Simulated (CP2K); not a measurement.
# Near-edge X-ray absorption of 2-pyrrolidone by TDDFT

Where do the core excitations of 2-pyrrolidone lie (C K edge), and which settings decide that?

Main program and level: CP2K 2026.2; linear-response TDDFT with core-valence separation, all-electron GAPW.

**1. Set-up**

Bond lengths: O1–C2 1.218 Å, C2–C3 1.508 Å, C3–C4 1.526 Å, C4–C5 1.516 Å, C2–N6 1.380 Å, C5–N6 1.430 Å, C3–H7 1.094 Å, C3–H8 1.092 Å, C4–H9 1.097 Å, C4–H10 1.094 Å, C5–H11 1.095 Å, C5–H12 1.093 Å, N6–H13 1.013 Å. Angles: O1–C2–C3 126.6°, O1–C2–N6 125.3°, C3–C2–N6 108.1°, C2–C3–C4 102.8°, C2–C3–H7 108.9°, C2–C3–H8 111.1°, C4–C3–H7 111.5°, C4–C3–H8 111.8°, H7–C3–H8 110.5°, C3–C4–C5 103.7°, C3–C4–H9 109.4°, C3–C4–H10 113.0°, C5–C4–H9 109.8°, C5–C4–H10 113.0°.

**2. Geometry**

The start structure is a rough guess, built from the bonding pattern.

File run.inp:

```
&GLOBAL
  PROJECT mol
  RUN_TYPE GEO_OPT
  PRINT_LEVEL LOW
  PREFERRED_DIAG_LIBRARY SCALAPACK
&END GLOBAL
&MOTION
  &GEO_OPT
    OPTIMIZER BFGS
    MAX_ITER 60
    MAX_FORCE 6.0E-4
    MAX_DR 6.0E-3
    RMS_DR 3.0E-3
  &END GEO_OPT
&END MOTION
&FORCE_EVAL
  &DFT
    BASIS_SET_FILE_NAME BASIS_MOLOPT_UZH
    POTENTIAL_FILE_NAME POTENTIAL_UZH
    CHARGE 0
    &MGRID
      CUTOFF 320
      REL_CUTOFF 40
    &END MGRID
    &SCF
      EPS_SCF 1.0E-6
      MAX_SCF 60
    &END SCF
    &XC
      &XC_FUNCTIONAL PBE
      &END XC_FUNCTIONAL
    &END XC
  &END DFT
  &SUBSYS
    &CELL
      ABC 12 12 12
      PERIODIC XYZ
    &END CELL
    &TOPOLOGY
      &CENTER_COORDINATES
      &END CENTER_COORDINATES
    &END TOPOLOGY
    &COORD
      O     2.387900    0.919800   -0.162800
      C     1.243500    0.512900   -0.074000
      C     0.791300   -0.923200   -0.160800
      C    -0.659000   -0.851200    0.309900
      C    -1.085900    0.557000   -0.053700
      N     0.125000    1.307200    0.073000
      H     0.858500   -1.253700   -1.201600
      H     1.395200   -1.565900    0.483900
      H    -0.695000   -0.981800    1.398900
      H    -1.293100   -1.619300   -0.141500
      H    -1.425200    0.624500   -1.092100
      H    -1.851400    0.959300    0.614200
      H     0.208300    2.314400    0.006600
    &END COORD
    &KIND O
      BASIS_SET TZV2P-MOLOPT-PBE-GTH-q6
      POTENTIAL GTH-PBE-q6
    &END KIND
    &KIND C
      BASIS_SET TZV2P-MOLOPT-PBE-GTH-q4
      POTENTIAL GTH-PBE-q4
    &END KIND
    &KIND N
      BASIS_SET TZV2P-MOLOPT-PBE-GTH-q5
      POTENTIAL GTH-PBE-q5
    &END KIND
    &KIND H
      BASIS_SET TZV2P-MOLOPT-PBE-GTH-q1
      POTENTIAL GTH-PBE-q1
    &END KIND
  &END SUBSYS
&END FORCE_EVAL
```

The run is started by

```
$ OMP_NUM_THREADS=2 cp2k.psmp -i run.inp -o run.out
```

Numbers of over 12 decimals in the logs are rounded to 6 here.

The program printed:

```text
 [... set-up and first SCF ...]
    16 DIIS/Diag.  0.14E-05    1.0     0.00000087       -52.9018769075  0.00E+00
  *** SCF run converged in    16 steps ***
  Electronic density on regular grids:        -34.0000000073       -0.0000000073
  Core density on regular grids:               33.9999999978       -0.0000000022
  Total charge density on r-space grids:       -0.0000000094
  Total charge density g-space grids:          -0.0000000094
  Overlap energy of the core charge distribution:               2.26764e-06
[...]
Total charge density on r-space grids:        0.0000000341
  Total charge density g-space grids:           0.0000000341
  Overlap energy of the core charge distribution:               1.93512e-06
  Self energy of the core charge distribution:               -129.560168
  Core Hamiltonian energy:                                     39.457048
  Hartree energy:                                              52.756727
  Exchange-correlation energy:                                -15.559408
  Total energy:                                               -52.905799
 ENERGY| Total FORCE_EVAL ( QS ) energy [hartree]            -52.905799
```

The job ended after 3.8 min (2 threads of Arm Neoverse V2, shared host; peak memory 1 GiB).

The optimisation converged. Bond lengths (Å): O1–C2 1.231, C2–C3 1.532, C2–N6 1.378, C3–C4 1.537, C4–C5 1.546, C5–N6 1.459, C–H 1.095 to 1.104, N–H 1.015.

**3. C K edge, PBEh(45%), aug-cc-pVDZ**

One atom of each bonding pattern is excited: C2 (bonded to C, N and O), C3 (bonded to 2 C and 2 H), C4 (bonded to 2 C and 2 H) and C5 (bonded to C, N and 2 H).

File run.inp:

```
&GLOBAL
  PROJECT mol
  RUN_TYPE ENERGY
  PRINT_LEVEL LOW
  PREFERRED_DIAG_LIBRARY SCALAPACK
&END GLOBAL
&FORCE_EVAL
  &DFT
    BASIS_SET_FILE_NAME EMSL_BASIS_SETS
    POTENTIAL_FILE_NAME POTENTIAL
    AUTO_BASIS RI_XAS MEDIUM
    CHARGE 0
    &MGRID
      CUTOFF 300
      REL_CUTOFF 50
      NGRIDS 5
    &END MGRID
    &QS
      METHOD GAPW
    &END QS
    &POISSON
      PERIODIC NONE
      PSOLVER WAVELET
    &END POISSON
    &SCF
      SCF_GUESS ATOMIC
      EPS_SCF 1.0E-07
      MAX_SCF 60
    &END SCF
    &XC
      &XC_FUNCTIONAL
        &HYB_GGA_XC_PBEH
          _BETA 0.45
        &END HYB_GGA_XC_PBEH
      &END XC_FUNCTIONAL
      &HF
        FRACTION 0.45
        &MEMORY
          MAX_MEMORY 6000
        &END MEMORY
      &END HF
    &END XC
    &XAS_TDP
      &DONOR_STATES
        DEFINE_EXCITED BY_INDEX
        ATOM_LIST 2 3 4 5
        STATE_TYPES 1s 1s 1s 1s
        N_SEARCH 6
        LOCALIZE
      &END DONOR_STATES
      TAMM_DANCOFF T
      N_EXCITED 30
      GRID C 150 200
      &KERNEL
        RI_REGION 3
        &XC_FUNCTIONAL
          &HYB_GGA_XC_PBEH
            _BETA 0.45
          &END HYB_GGA_XC_PBEH
        &END XC_FUNCTIONAL
        &EXACT_EXCHANGE
          FRACTION 0.45
        &END EXACT_EXCHANGE
      &END KERNEL
    &END XAS_TDP
    &LOCALIZE
    &END LOCALIZE
  &END DFT
  &SUBSYS
    &CELL
      ABC 13 13 13
      PERIODIC NONE
    &END CELL
    &TOPOLOGY
      &CENTER_COORDINATES
      &END CENTER_COORDINATES
    &END TOPOLOGY
    &COORD
      O     2.435278    0.945063   -0.141295
      C     1.278149    0.530984   -0.079074
      C     0.804823   -0.924744   -0.131964
      C    -0.671006   -0.870311    0.293078
      C    -1.112337    0.572825   -0.044086
      N     0.145464    1.307612    0.035139
      H     0.931316   -1.276314   -1.167352
      H     1.436929   -1.553477    0.504460
      H    -0.755778   -1.032315    1.375838
      H    -1.300930   -1.615700   -0.206037
      H    -1.555050    0.636602   -1.052962
      H    -1.848181    0.963208    0.671779
      H     0.211322    2.316566   -0.057522
    &END COORD
    &KIND O
      BASIS_SET aug-cc-pVDZ
      POTENTIAL ALL
    &END KIND
    &KIND C
      BASIS_SET aug-cc-pVDZ
      POTENTIAL ALL
    &END KIND
    &KIND N
      BASIS_SET aug-cc-pVDZ
      POTENTIAL ALL
    &END KIND
    &KIND H
      BASIS_SET aug-cc-pVDZ
      POTENTIAL ALL
    &END KIND
  &END SUBSYS
&END FORCE_EVAL
```

The program printed:

```text
[banner, memory and clock lines left out]
 [... set-up lines ...]
 [... banner ...]
 TOTAL NUMBERS AND MAXIMUM NUMBERS
  Total number of            - Atomic kinds:                                   4
                             - Atoms:                                         13
                             - Shell sets:                                    83
                             - Shells:                                        89
                             - Primitive Cartesian functions:                151
                             - Cartesian basis functions:                    213
                             - Spherical basis functions:                    201
  Maximum angular momentum of the orbital basis functions:                     2
 SCF PARAMETERS         Density guess:                                    ATOMIC
                        max_scf:                                              60
                        max_scf_history:                                       0
                        max_diis:                                              4
                        eps_scf:                                        1.00E-07
                        eps_scf_history:                                0.00E+00
                        eps_diis:                                       1.00E-01
                        eps_eigval:                                     1.00E-05
                        level_shift [a.u.]:                             0.000000
                        Mixing method:                           DIRECT_P_MIXING
                        No outer SCF
 Extrapolation method: initial_guess
 Number of electrons:                                                         46
 Number of occupied orbitals:                                                 23
 Number of molecular orbitals:                                                23
 Number of orbital functions:                                                201
 Number of independent orbital functions:                                    201
 SCF WAVEFUNCTION OPTIMIZATION
  Step     Update method      Time    Convergence         Total energy    Change
     1 P_Mix/Diag. 0.40E+00   16.2     0.66639549      -288.1463316832 -2.88E+02
     2 P_Mix/Diag. 0.40E+00    3.1     0.26583136      -287.1985105812  9.48E-01
     3 P_Mix/Diag. 0.40E+00    3.1     0.16050786      -286.7774070733  4.21E-01
     4 P_Mix/Diag. 0.40E+00    3.0     0.10365457      -286.5812886282  1.96E-01
     5 P_Mix/Diag. 0.40E+00    3.1     0.06986541      -286.4846036277  9.67E-02
     6 DIIS/Diag.  0.48E-02    3.0     0.05649432      -286.4343695503  5.02E-02
     7 DIIS/Diag.  0.14E-02    3.0     0.00040824      -286.3705758785  6.38E-02
     8 DIIS/Diag.  0.15E-02    3.0     0.00286194      -286.3705736008  2.28E-06
     9 DIIS/Diag.  0.30E-03    3.1     0.00031045      -286.3705829821 -9.38E-06
    10 DIIS/Diag.  0.12E-03    3.0     0.00016774      -286.3705833203 -3.38E-07
    11 DIIS/Diag.  0.26E-04    3.1     0.00002118      -286.3705833499 -2.95E-08
    12 DIIS/Diag.  0.23E-04    3.1     0.00001189      -286.3705833505 -6.27E-10
    13 DIIS/Diag.  0.12E-04    3.1     0.00000407      -286.3705833506 -1.46E-10
    14 DIIS/Diag.  0.10E-05    3.1     0.00000132      -286.3705833507 -6.91E-11
    15 DIIS/Diag.  0.56E-06    3.1     0.00000022      -286.3705833507 -2.84E-12
    16 DIIS/Diag.  0.26E-06    3.1     0.00000013      -286.3705833507  1.71E-13
    17 DIIS/Diag.  0.10E-06    3.1     0.00000006      -286.3705833507  2.27E-13
  *** SCF run converged in    17 steps ***
  Electronic density on regular grids:        -34.7901362706       11.2098637294
  Core density on regular grids:               46.0000000000       -0.0000000000
  Hard and soft densities (Lebedev):         -232.6364801309     -221.4266160067
  Total Rho_soft + Rho1_hard - Rho1_soft      -46.0000003948
  Total charge density (r-space):              -0.0000003948
  Total Rho_soft + Rho0_soft (g-space):        -0.0000004722
  Overlap energy of the core charge distribution:               5.81913e-06
  Self energy of the core charge distribution:               -247.034001
  Core Hamiltonian energy:                                    -39.708106
  Hartree energy:                                              89.006484
  Exchange-correlation energy:                                 -9.490361
  Hartree-Fock Exchange energy:                               -17.132982
  GAPW| Exc from hard and soft atomic rho1:                   -12.919057
  GAPW| local Eh = 1 center integrals:                        -49.092566
  Total energy:                                              -286.370583
  !===========================================================================!
  !                              XAS TDP                                      !
  !    Starting TDDFPT driven X-rays absorption spectroscopy calculations     !
  !===========================================================================!
  # Create and initialize the XAS_TDP environment
 LOCALIZE| The spread relative to a set of orbitals is computed
 LOCALIZE| Orbitals to be localized: Those with index between          1 and        6
 LOCALIZE| Spread defined by the Berry phase operator
 LOCALIZE| Optimal unitary transformation generated by Jacobi algorithm
  XAS_TDP| Reference calculation: Restricted Closed-Shell Kohn-Sham
  XAS_TDP| Tamm-Dancoff Approximation (TDA): On
  XAS_TDP| Transition Dipole Representation: VELOCITY
  XAS_TDP| EPS_PGF_XAS: 1.0E-05 (= EPS_PGF_ORB)
  XAS_TDP| EPS_FILTER: 1.0E-10
  XAS_TDP| Radial Grid(s) Info: Kind,  na,  nr
                                   C, 150, 200
  XAS_TDP| RI Region's Radius:  3.00 Ang
  XAS_TDP| XC Kernel Functional(s) used for the kernel:
 [... set-up lines ...]
  XAS_TDP| Exact Exchange Kernel: Yes
  EXACT_EXCHANGE| Scale: 0.450
  EXACT_EXCHANGE| Potential : Coulomb
  EXACT_EXCHANGE| EPS_SCREENING: 1.0E-08
  XAS_TDP| Overlap matrix occupation:  1.00
  # Localizing core orbitals for better identification
    Spread Functional     sum_in -w_i ln(|z_in|^2)    sum_in w_i(1-|z_in|^2)
                          sum_in w_i(1-|z_in|^2)/n
    Initial Spread (Berry) :                 0.5337968648        0.5332517811
                                             0.0888752968
    Localization by iterative Jacobi rotation
    Localization  for spin   1 converged in      2 iterations
    Spread Functional     sum_in -w_i ln(|z_in|^2)    sum_in w_i(1-|z_in|^2)
                          sum_in w_i(1-|z_in|^2)/n
    Total Spread (Berry) :                   0.5180082851        0.5175003332
                                             0.0862500555
  # Diagonalize localized MOs wrt the KS matrix in the subspace of each excited
    atom for better donor state identification.
  # Assign the relevant subset of the    6  lowest energy MOs to excited atoms
                    Associated    Associated        Distance to   MO spread (Ang^2)
  Spin  MO index    atom index     atom kind    MO center (Ang)   -w_i ln(|z_ij|^2)
     1         3             2             C          8.418E-05           2.755E-02
     1         4             5             C          6.737E-05           2.755E-02
     1         5             4             C          1.435E-05           2.756E-02
     1         6             3             C          1.457E-05           2.756E-02
  # Integrating the xc kernel on the atomic grids ...
      Excited atom, natoms in RI_REGION:
                 2                   11
                 3                   11
                 4                   11
                 5                   11
  # Computing the RI 3-center Coulomb integrals ...
  # Computing the RI 3-center Exchange integrals for batch    1(/   2) of 2 atoms of kind: C
  # Start of calculations for donor state of type 1s for atom   3 of kind C
    The following localized MO(s) have been associated with the donor state(s)
    based on the overlap with the components of a minimal STO basis:
                                             Spin   MO index     overlap(sum)
                                                1          6          0.99092
    The next best overlap for spin 1 is 0.00000 for MO with index    1
    Mulliken population analysis retricted to the associated MO(s) yields:
                                                  Spin  MO index     charge
                                                     1         6      0.991
    Calculations done:
    First singlet XAS excitation energy (eV):                283.933719
  # Start of calculations for donor state of type 1s for atom   4 of kind C
    The following localized MO(s) have been associated with the donor state(s)
    based on the overlap with the components of a minimal STO basis:
                                             Spin   MO index     overlap(sum)
                                                1          5          0.99146
    The next best overlap for spin 1 is 0.00000 for MO with index    1
    Mulliken population analysis retricted to the associated MO(s) yields:
                                                  Spin  MO index     charge
                                                     1         5      0.991
    Calculations done:
    First singlet XAS excitation energy (eV):                284.042243
  # Computing the RI 3-center Exchange integrals for batch    2(/   2) of 2 atoms of kind: C
  # Start of calculations for donor state of type 1s for atom   2 of kind C
    The following localized MO(s) have been associated with the donor state(s)
    based on the overlap with the components of a minimal STO basis:
                                             Spin   MO index     overlap(sum)
                                                1          3          0.99988
    The next best overlap for spin 1 is 0.00000 for MO with index    1
    Mulliken population analysis retricted to the associated MO(s) yields:
                                                  Spin  MO index     charge
                                                     1         3      1.000
    Calculations done:
    First singlet XAS excitation energy (eV):                283.255869
  # Start of calculations for donor state of type 1s for atom   5 of kind C
    The following localized MO(s) have been associated with the donor state(s)
    based on the overlap with the components of a minimal STO basis:
                                             Spin   MO index     overlap(sum)
                                                1          4          0.99290
    The next best overlap for spin 1 is 0.00000 for MO with index    1
    Mulliken population analysis retricted to the associated MO(s) yields:
                                                  Spin  MO index     charge
                                                     1         4      0.993
    Calculations done:
    First singlet XAS excitation energy (eV):                284.798958
  !===========================================================================!
  !     End of TDDFPT driven X-rays absorption spectroscopy calculations      !
  !===========================================================================!
 ENERGY| Total FORCE_EVAL ( QS ) energy [hartree]           -286.370583
```

Wall time 84 s (2 threads); peak memory 2.1 GiB.

201 basis functions. The leading line of an atom is its first one with 35 % of the strongest within 2.5 eV of its lowest line over the strength cut. The first lines with a strength over 0.0015, states within 0.01 eV together:

| atom | energy (eV) | states | strength, one atom |
| --- | --- | --- | --- |
| C2 (bonded to C, N and O) | 283.26 | 1 | 0.0746 |
|  | 288.37 | 1 | 0.0040 |
|  | 288.99 | 1 | 0.0034 |
|  | 289.15 | 1 | 0.0022 |
|  | 289.39 | 1 | 0.0216 |
|  | 289.75 | 1 | 0.0020 |
|  | 289.88 | 1 | 0.0016 |
| C3 (bonded to 2 C and 2 H) | 283.93 | 1 | 0.0061 |
|  | 284.15 | 1 | 0.0069 |
|  | 284.95 | 1 | 0.0106 |
|  | 285.10 | 1 | 0.0036 |
|  | 285.27 | 1 | 0.0017 |
|  | 285.69 | 1 | 0.0032 |
|  | 285.93 | 1 | 0.0077 |
| C4 (bonded to 2 C and 2 H) | 284.04 | 1 | 0.0096 |
|  | 284.49 | 1 | 0.0190 |
|  | 285.12 | 1 | 0.0059 |
|  | 285.32 | 1 | 0.0030 |
|  | 285.82 | 1 | 0.0017 |
|  | 286.24 | 1 | 0.0062 |
|  | 286.46 | 1 | 0.0104 |
| C5 (bonded to C, N and 2 H) | 284.80 | 1 | 0.0120 |
|  | 285.39 | 1 | 0.0229 |
|  | 285.62 | 1 | 0.0145 |
|  | 286.73 | 1 | 0.0048 |
|  | 286.97 | 1 | 0.0132 |
|  | 287.06 | 1 | 0.0107 |
|  | 287.14 | 1 | 0.0027 |

On this uncorrected scale the thresholds (GW2X ionisation energy less its shift, from the run below) lie at C2 288.8, C3 286.2, C4 286.4 and C5 287.2 eV; lines above them are discretised continuum.

Broadened with Gaussians of full width 0.5 eV, alike atoms added (oscillator strength per eV; rows of zeros left out):

| E (eV) | sum | C2 | C3 | C4 |
| --- | --- | --- | --- | --- |
| 282.75 | 0.008 | 0.008 | 0.000 | 0.000 |
| 283.00 | 0.068 | 0.068 | 0.000 | 0.000 |
| 283.25 | 0.139 | 0.139 | 0.000 | 0.000 |
| 283.50 | 0.075 | 0.072 | 0.002 | 0.001 |
| 283.75 | 0.027 | 0.010 | 0.010 | 0.007 |
| 284.00 | 0.041 | 0.000 | 0.021 | 0.020 |
| 284.25 | 0.046 | 0.000 | 0.015 | 0.030 |
| 284.50 | 0.052 | 0.000 | 0.006 | 0.037 |
| 284.75 | 0.057 | 0.000 | 0.015 | 0.020 |
| 285.00 | 0.064 | 0.000 | 0.027 | 0.014 |
| 285.25 | 0.076 | 0.000 | 0.017 | 0.016 |
| 285.50 | 0.079 | 0.000 | 0.010 | 0.008 |
| 285.75 | 0.059 | 0.000 | 0.019 | 0.005 |
| 286.00 | 0.047 | 0.000 | 0.027 | 0.011 |
| 286.25 | 0.060 | 0.000 | 0.031 | 0.026 |
| 286.50 | 0.090 | 0.000 | 0.046 | 0.037 |
| 286.75 | 0.132 | 0.000 | 0.046 | 0.055 |
| 287.00 | 0.169 | 0.000 | 0.046 | 0.070 |
| 287.25 | 0.114 | 0.000 | 0.035 | 0.044 |
| 287.50 | 0.078 | 0.001 | 0.023 | 0.021 |
| 287.75 | 0.100 | 0.002 | 0.026 | 0.019 |
| 288.00 | 0.100 | 0.002 | 0.027 | 0.021 |
| 288.25 | 0.075 | 0.007 | 0.025 | 0.020 |
| 288.50 | 0.064 | 0.008 | 0.019 | 0.019 |
| 288.75 | 0.056 | 0.008 | 0.013 | 0.015 |
| 289.00 | 0.055 | 0.018 | 0.013 | 0.011 |
| 289.25 | 0.074 | 0.040 | 0.009 | 0.007 |
| 289.50 | 0.070 | 0.039 | 0.010 | 0.003 |
| 289.75 | 0.047 | 0.017 | 0.013 | 0.007 |
| 290.00 | 0.034 | 0.008 | 0.008 | 0.013 |
| 290.25 | 0.031 | 0.008 | 0.005 | 0.014 |

(Continued in part 2 of 3.)

[Banner, clock and machine lines of the logs are left out without a mark of their own.]

[Logs are printed without paths, hosts, clocks, repeated set-up lines and the standing remarks that a program may print on its own settings, such as how far it seeks lower states.]

[Hosts, paths, dates, database ids (printed as entryN), source tags and the programs' standing remarks are cut or masked in the printed files.]
